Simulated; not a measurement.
**Transmission past a defect: Al wire of staggered 3-rings, Co in place of one Al**

What does the defect do to the conductance?

Method: DFT PBE, plane waves, PAW; relaxation of a wire's period, in the first sound run; inputs show where later runs differ.

Most raw output is cut from this account.

## Step 1: Set-up

The cell holds 6 atoms: 6 Al. Its edges and angles: a = 10.033 Å, b = 9.600 Å, c = 4.685 Å, α = 90.0°, β = 90.0°, γ = 90.0°. Vacuum lies along a and b. The structure's axis is c.

## Step 2: Relaxing the period

Band widths follow the bond lengths, so the wire is relaxed first. The atoms and the third cell vector are free; the box across stays fixed as vacuum. A Fermi-Dirac smearing is set since the result may be a metal. The pressure printed is a third of the stress's trace over the whole box, vacuum included; only the stress along the axis is relaxed.

Contents of input.yaml:

```yaml
crystal:
  lattice:
    - [10.033, 0.0, 0.0]
    - [0.0, 9.6, 0.0]
    - [0.0, 0.0, 4.6850066894]
  atoms:
    - { symbol: Al, position: [0.419432704, 0.645789288, 0.0] }
    - { symbol: Al, position: [0.419432704, 0.354166667, 0.0] }
    - { symbol: Al, position: [0.661085743, 0.499977978, 0.0] }
    - { symbol: Al, position: [0.33888169, 0.499977978, 0.5] }
    - { symbol: Al, position: [0.58053473, 0.645789288, 0.5] }
    - { symbol: Al, position: [0.58053473, 0.354166667, 0.5] }
kpoints:
  mp_grid: { grid: [1, 1, 18] }
scf:
  occupations: { method: fermi_dirac, width: 0.05 }
hamiltonian:
  xc: pbe
relax:
  cell: { fix: [a, b, alpha, beta, gamma] }
  max_steps: 60
```

Launch:

```bash
dft run input.yaml --threads 4 --pin off --max-ram 16384MiB --backend cpu --events-out ev --progress --plain --runs-dir out
```

The job ended after 10 s (4 threads of Arm Neoverse V1, shared host; peak memory 0.64 GiB).

The steps of the relaxation:

```csv
step,energy less that of the first step (eV),largest force component (eV/Å),pressure (GPa),volume (Å³)
1,0.0000,0.0477,-1.23,451.24
2,-0.2878,0.0388,-0.61,429.22
3,-0.3553,0.1547,0.11,414.32
4,-0.3515,0.0809,-0.20,408.77
5,-0.3651,0.0091,-0.11,413.16
6,-0.3648,0.0311,-0.13,414.49
7,-0.3654,0.0038,-0.14,413.89
8*,-0.3640,0.0038,-0.14,413.89
```

Relaxation steps marked * repeat the geometry before them on a plane-wave basis chosen anew for their cell, so energy and pressure can jump there. Relaxation steps 4, 6 were tried and not accepted.

The run keeps the 8 symmetry operations that it works with, so distortions that break them were not tested.

```csv
cell as run,before,after,change
c (Å),4.685,4.297,-8.3 %
```

The atoms that moved most (Å, along periodic axes as changes of fractional coordinates times the final cell, across vacuum about the mean position):

```csv
atom,dx,dy,dz,length
Al3,0.028,0.000,0.000,0.028
Al4,-0.028,0.000,0.000,0.028
Al1,-0.009,0.025,0.000,0.026
Al5,0.009,0.025,0.000,0.026
Al2,-0.009,-0.025,0.000,0.026
Al6,0.009,-0.025,0.000,0.026
```

Final coordinates:

```cif
data_structure
_symmetry_space_group_name_H-M 'P 1'
_symmetry_Int_Tables_number 1
_cell_length_a 10.0330
_cell_length_b 9.6000
_cell_length_c 4.2972
_cell_angle_alpha 90.000
_cell_angle_beta 90.000
_cell_angle_gamma 90.000
_cell_volume 413.89
loop_
_atom_site_label
_atom_site_type_symbol
_atom_site_fract_x
_atom_site_fract_y
_atom_site_fract_z
_atom_site_occupancy
Al1 Al 0.41853 0.64835 0.00000 1
Al2 Al 0.41853 0.35161 0.00000 1
Al3 Al 0.66390 0.49998 0.00000 1
Al4 Al 0.33607 0.49998 0.50000 1
Al5 Al 0.58144 0.64835 0.50000 1
Al6 Al 0.58144 0.35161 0.50000 1
```

This step gave:

- energy at zero smearing: -3220.3843 eV
- cell length along the wire: 4.297 Å

The cell's length comes to 4.297 Å with spin left out.

## Step 3: Bands of the perfect wire

This step: DFT PBE, plane waves, PAW; channels and complex bands of a perfect wire.

At the relaxed period the Bloch states of the perfect wire are found at each energy: those that move forward count the open channels, and those that decay describe how a disturbance dies away inside the wire itself. An energy step of 0.035 eV is under the 0.039 eV that the program asks for its thermal average at 300 K.

Contents of input.yaml:

```yaml
crystal:
  lattice:
    - [10.033, 0.0, 0.0]
    - [0.0, 9.6, 0.0]
    - [0.0, 0.0, 4.2971976369]
  atoms:
    - { symbol: Al, position: [0.418531576, 0.648345437, 0.0] }
    - { symbol: Al, position: [0.418531576, 0.351610519, 0.0] }
    - { symbol: Al, position: [0.663898635, 0.499977978, 0.0] }
    - { symbol: Al, position: [0.336068799, 0.499977978, 0.5] }
    - { symbol: Al, position: [0.581435858, 0.648345437, 0.5] }
    - { symbol: Al, position: [0.581435858, 0.351610519, 0.5] }
kpoints:
  mp_grid: { grid: [1, 1, 19] }
scf:
  occupations: { method: fermi_dirac, width: 0.05 }
hamiltonian:
  xc: pbe
output:
  transmission:
    e_range: [-1.26, 1.26]
    de: 0.035
    kmesh: [1, 1]
    reduced_basis: true
    leads: [[0, 0]]
basis:
  ecutwfc: "350 eV"
```

Run time: 36 s. Hardware: 4 threads; peak memory 0.92 GiB; 1.9 min of CPU time.

Numbers from this step:

```yaml
energy_at_zero_smearing: -3220.3649 eV
channels_at_the_energy_nearest_the_fermi_level_one_spin: 6
conductance_of_the_lead_as_this_run_defines_it: 6.000 G₀
band_gap: 0 eV
```

Open channels of the lead, one spin against energy, zero at the Fermi level:

```csv
energy (eV),"open channels of the lead, one spin"
-1.26,5
-1.19,5
-1.08,5
-1.01,5
-0.91,5
-0.84,5
-0.73,6
-0.67,6
-0.56,6
-0.49,6
-0.39,6
-0.32,6
-0.21,6
-0.14,6
-0.04,6
0.00,6
0.04,6
0.14,6
0.21,6
0.32,6
0.39,6
0.49,6
0.56,6
0.67,6
0.73,6
0.84,4
0.91,4
1.01,4
1.08,4
1.19,4
1.26,5
```

The slowest values at each energy, most degenerate partners merged, listed up to 1.5 1/Å. The Im kz of the slowest decaying states by energy, zero at the Fermi level:

```csv
energy (eV),decay 1 (Å⁻¹),decay 2 (Å⁻¹),decay 3 (Å⁻¹),decay 4 (Å⁻¹)
-1.190,0.0567,0.847,0.879,0.932
-1.015,0.0467,0.817,0.850,0.906
-0.805,0.0152,0.779,0.815,0.872
-0.595,0.740,0.778,0.837,0.845
-0.385,0.698,0.738,0.801,0.809
-0.210,0.661,0.704,0.769,0.777
0.000,0.614,0.659,0.729,0.737
0.210,0.563,0.610,0.685,0.695
0.385,0.517,0.566,0.647,0.657
0.595,0.455,0.505,0.597,0.608
0.805,0.0141,0.383,0.433,0.540
1.015,0.0548,0.0583,0.294,0.336
1.190,0.0699,0.0725,0.189,0.197
```

By hand: the program gives 4.8266 × 10^14 S/m² over the cell's cross-section of 96.32 Å² = 9.632 × 10^-19 m², so one cell conducts 4.649 × 10^-4 S. Divided by G0 = 2e²/h = 7.748 × 10^-5 S this is 6.00 G0, a resistance of 2.15 kΩ.

At the computed energy nearest the Fermi level there are 6 channels a spin, and the thermal average gives 6.00 G₀.

## Step 4: Relaxation of the scattering region

This step: DFT PBE, plane waves, PAW; relaxation of a junction in a wire, ends held.

System of this step: Al wire of staggered 3-rings, Co in place of one Al. The cell holds 42 atoms: 41 Al and 1 Co. Its edges and angles: a = 10.033 Å, b = 9.600 Å, c = 30.080 Å, α = 90.0°, β = 90.0°, γ = 90.0°. Regions: held atoms, 24 atoms (24 Al); free atoms, 18 atoms (17 Al and 1 Co). Vacuum lies along a and b. The structure's axis is c.

18 atoms at the defect are free to relax, while 24 stay where the perfect wire has them, so that the ends still repeat as a lead. The cutoff is set under the files' recommended one to save time.

Contents of input.yaml:

```yaml
crystal:
  lattice:
    - [10.033, 0.0, 0.0]
    - [0.0, 9.6, 0.0]
    - [0.0, 0.0, 30.0803834585]
  atoms:
    - { symbol: Al, position: [0.418531576, 0.648345437, 0.0] }
    - { symbol: Al, position: [0.418531576, 0.351610519, 0.0] }
    - { symbol: Al, position: [0.663898635, 0.499977978, 0.0] }
    - { symbol: Al, position: [0.336068799, 0.499977978, 0.071428571] }
    - { symbol: Al, position: [0.581435858, 0.648345437, 0.071428571] }
    - { symbol: Al, position: [0.581435858, 0.351610519, 0.071428571] }
    - { symbol: Al, position: [0.418531576, 0.648345437, 0.142857143] }
    - { symbol: Al, position: [0.418531576, 0.351610519, 0.142857143] }
[... 30 atom lines left out ...]
    - { symbol: Al, position: [0.663898635, 0.499977978, 0.857142857] }
    - { symbol: Al, position: [0.336068799, 0.499977978, 0.928571429] }
    - { symbol: Al, position: [0.581435858, 0.648345437, 0.928571429] }
    - { symbol: Al, position: [0.581435858, 0.351610519, 0.928571429] }
magnetization:
  spin_polarized: true
kpoints:
  mp_grid: { grid: [1, 1, 1] }
scf:
  occupations: { method: fermi_dirac, width: 0.1 }
hamiltonian:
  xc: pbe
relax:
  constraints:
    - { sites: [0, 1, 2, 3, 4, 5, 6, 7, 8, 9, 10, 11, 30, 31, 32, 33, 34, 35, 36, 37, 38, 39, 40, 41] }
  f_tol: 0.06
  max_steps: 35
basis:
  ecutwfc: "350 eV"
```

It took 3.7 min on 4 threads; peak memory 2.1 GiB.

Step by step:

```csv
step,energy less that of the first step (eV),largest force component (eV/Å)
1,0.0000,1.7443
2,-0.4894,1.4282
3,-0.7943,0.7964
4,-0.9916,0.2977
5,-1.1257,0.1856
6,-1.2016,0.1115
7,-1.2555,0.0466
8,-1.2555,0.0466
9,-1.2971,0.0612
10,-1.3244,0.0552
11,-1.3244,0.0553
12,-1.3308,0.0553
```

The atoms that moved most (Å):

```csv
atom,dx,dy,dz,length
Co21,-1.648,0.000,-0.042,1.648
Al20,-1.122,0.029,-0.046,1.124
Al19,-1.122,-0.029,-0.046,1.124
Al22,-0.704,0.000,0.077,0.708
Al16,-0.650,0.000,-0.181,0.674
Al23,-0.613,-0.055,-0.274,0.674
Al24,-0.613,0.055,-0.274,0.674
Al17,-0.559,-0.052,0.197,0.595
```

Numbers from this step:

```yaml
energy_at_zero_smearing: -27131.4623 eV
```

The largest force component on a free atom ends at 0.055 eV/Å, under the limit of 0.06. Co ends nearest to Al at 2.36 Å, Al at 2.36 Å, Al at 2.37 Å, Al at 2.37 Å, Al at 2.39 Å and Al at 2.39 Å. 8 atoms of the wire itself, hydrogen apart, moved by over 0.45 Å, up to 1.12 Å.

## Step 5: Transmission

This step: DFT PBE, plane waves, PAW; transmission of a junction in a wire.

The cell is now read as a scatterer between two semi-infinite leads, named by two sites one period apart. The scattering states in its self-consistent potential are matched to the leads' states at each energy. One point across is taken, as for a wire in vacuum.

Contents of input.yaml:

```yaml
crystal:
  lattice:
    - [10.033, 0.0, 0.0]
    - [0.0, 9.6, 0.0]
    - [0.0, 0.0, 30.0803834585]
  atoms:
    - { symbol: Al, position: [0.418531576, 0.648345437, 1.0e-10] }
    - { symbol: Al, position: [0.418531576, 0.351610519, 1.0e-10] }
    - { symbol: Al, position: [0.663898635, 0.499977978, 1.0e-10] }
    - { symbol: Al, position: [0.336068799, 0.499977978, 0.0714285711] }
    - { symbol: Al, position: [0.581435858, 0.648345437, 0.0714285711] }
    - { symbol: Al, position: [0.581435858, 0.351610519, 0.0714285711] }
    - { symbol: Al, position: [0.418531576, 0.648345437, 0.1428571431] }
    - { symbol: Al, position: [0.418531576, 0.351610519, 0.1428571431] }
[... 30 atom lines left out ...]
    - { symbol: Al, position: [0.663898635, 0.499977978, 0.8571428571] }
    - { symbol: Al, position: [0.336068799, 0.499977978, 0.9285714286] }
    - { symbol: Al, position: [0.581435858, 0.648345437, 0.9285714286] }
    - { symbol: Al, position: [0.581435858, 0.351610519, 0.9285714286] }
kpoints:
  mp_grid: { grid: [1, 1, 3] }
scf:
  occupations: { method: fermi_dirac, width: 0.05 }
hamiltonian:
  xc: pbe
output:
  transmission:
    e_range: [-1.26, 1.26]
    de: 0.035
    kmesh: [1, 1]
    reduced_basis: true
    leads: [[36, 0]]
  dos: { projected: true, e_range: [-4, 3] }
  write_potential: true
  write_density: true
  volumetric_format: npy
  elf: true
basis:
  ecutwfc: "350 eV"
```

Elapsed: 2.5 min, on 4 threads; peak memory 2.5 GiB; 8.8 min of CPU time.

This step gave:

```yaml
energy_at_zero_smearing: -27131.3338 eV
transmission_at_the_energy_nearest_the_fermi_level_one_spin: 4.278
step_of_the_lead_s_hamiltonian: 111.8 meV
conductance_of_the_junction: 4.263 G₀
```

Table of transmission, one spin by energy, zero at the Fermi level:

```csv
energy (eV),"transmission, one spin"
-1.26,2.70
-1.19,3.07
-1.12,3.22
-1.08,3.20
-1.01,3.00
-0.91,3.11
-0.84,3.46
-0.73,3.62
-0.67,3.86
-0.56,3.99
-0.49,4.02
-0.39,4.03
-0.35,4.03
-0.32,4.02
-0.21,4.15
-0.14,4.14
-0.04,4.20
0.00,4.28
0.04,4.33
0.14,4.48
0.21,4.53
0.32,4.60
0.39,4.58
0.49,4.48
0.56,4.36
0.67,4.09
0.73,3.83
0.84,3.17
0.91,2.87
1.01,2.67
1.08,2.49
1.19,2.12
1.26,1.90
```

The open channels of the lead, one spin by energy, zero at the Fermi level:

```csv
energy (eV),"open channels of the lead, one spin"
-1.26,5
-1.19,5
-1.08,5
-1.01,5
-0.91,5
-0.84,5
-0.73,6
-0.67,6
-0.56,6
-0.49,6
-0.39,6
-0.32,6
-0.21,6
-0.14,6
-0.04,6
0.00,6
0.04,6
0.14,6
0.21,6
0.32,6
0.39,6
0.49,6
0.56,6
0.67,6
0.73,6
0.84,5
0.91,4
1.01,4
1.08,4
1.19,4
1.26,4
```

Projected DOS an atom over height of the atomic layer and energy from the Fermi level. Layers: Al3 Al3 Al3 Al3 Al3 Al3 Al2Co Al3 Al3 Al3 Al3 Al3 Al3 Al3 (hydrogen named only where alone); broadened by a Gaussian of 0.15 eV, since few k-points sample the long cell.

Ten even steps from '_' (0.16 states/eV) to '@' (2.16 states/eV), each cell a mean:
```
++++==--::::::::::--======++
::::::::....::..........::::
............::..............
............::..............
............::..............
............--..............
............--..............
............--....::........
..........::++::............
..........::@@::............
........::::@@::::::::....::
::::::::--::##::--::::::::::
::::::::::::==::--::::::::::
::::----::::--::::::----::::
------::::::++::....::------
......____..==..______......
____________::______________
____________..______________
____________..______________
____________________________
____________________________
____________________________
```
Columns: height of the atomic layer (Å) from 3.0e-9 to 27.9; rows upwards: energy from the Fermi level (eV) from -3.98 to 1.47.

Electrostatic potential energy in the ca plane at fractional y = 0.500, with atoms of Al and Co within 0.2 Å of it. With pseudopotentials it is smooth inside the atoms' cores, unlike the true potential.

Ten even steps from '0' (-20 eV) to '9' (3 eV), each cell a mean:
```
99999999999999999999999999999999999999999999
99999999999999999999999999999999999999999999
99999999999999999999999999999999999999999999
99999999999999999999999999999999999999999999
89999999998899999999999999999999999999999999
57999999877678999999999999999998877889999998
15899998741136899999999999999987422478999986
03789988502203799999999999999974011048999885
04788887305512789999998999999873155137888885
26777787511203788888754578888874022047777787
78887788752246887777300037877786311368877788
88888888877778887776100005777788766788887888
88887788888888888886100016877888888888877888
88753357887788888888520158888888877888654578
87401115777788766788876788876778877776201147
87215503788887410257887788631147888874045216
87303204889875024126777777303205788885034116
98621137899984045226877786215404799987300147
99876678999985101047888887402115899998755678
99988899999997533578999998742357899999888899
99999999999999877899999999887788999999999999
99999999999999999999999999999999999999999999
99999999999999999999999999999999999999999999
99999999999999999999999999999999999999999999
```
Columns run along c (16.0 Å, from fractional 0.16 to 0.69 of the cell; values clipped at the 3rd and 97th percentile), rows up along a (10.0 Å). Atoms in or near the plane, at fractional coordinates: Al at (0.21, 0.34), Al at (0.29, 0.64), Al at (0.35, 0.27), Co at (0.43, 0.50), Al at (0.50, 0.27), Al at (0.56, 0.63), Al at (0.64, 0.33).

ELF in the ca plane at fractional y = 0.500, with atoms of Al and Co within 0.2 Å of it. It is the smooth field of the valence electrons, not physical close to the nuclei.

Ten even steps from '0' (0.00) to '9' (0.95), each cell a mean:
```
00000000000000000000000000000000000000000000
11000000000000000000000000000000000000000000
42100000123321000000000000000001222210000012
75210001346664310000000000000124565431000024
87421013578887521000000000000246888753100136
88632124789998641100000000001368999875211257
68743346887788752111100011112478988886433468
27754457752348753332211112333578632587544568
26665566623526754454211124444577254267665567
45556655531136655664211124665566311256666555
44455544444555445664235323675445543444566544
43345543345654335663279733675434565433456543
43455543345553334652268622564333455433456543
45554444455544444543123213454334455544455554
56631136655555554443333333444555555555411366
67614326654556632344455544433466555567324157
57732247754467412145555555511147644567424278
47876688643467435167544456615337643467754687
36788887422368643587543457843368632247888987
13677765211257888886422347888888621135788875
02355542100147889875311135789987410013566653
00123211000024677753100013578775200001234321
00000000000012445431000001345542100000011100
00000000000000111110000000122210000000000000
```
Columns run along c (16.0 Å, from fractional 0.16 to 0.69 of the cell), rows up along a (10.0 Å). Atoms in or near the plane, at fractional coordinates: Al at (0.21, 0.34), Al at (0.29, 0.64), Al at (0.35, 0.27), Co at (0.43, 0.50), Al at (0.50, 0.27), Al at (0.56, 0.63), Al at (0.64, 0.33).

(Part 1 of 2 ends here.)

[Logs are printed without paths, hosts, clocks, repeated set-up lines and the standing remarks that a program may print on its own settings, such as how far it seeks lower states.]

[Hosts, paths, dates, database ids (printed as entryN), source tags and the programs' standing remarks are cut or masked in the printed files.]
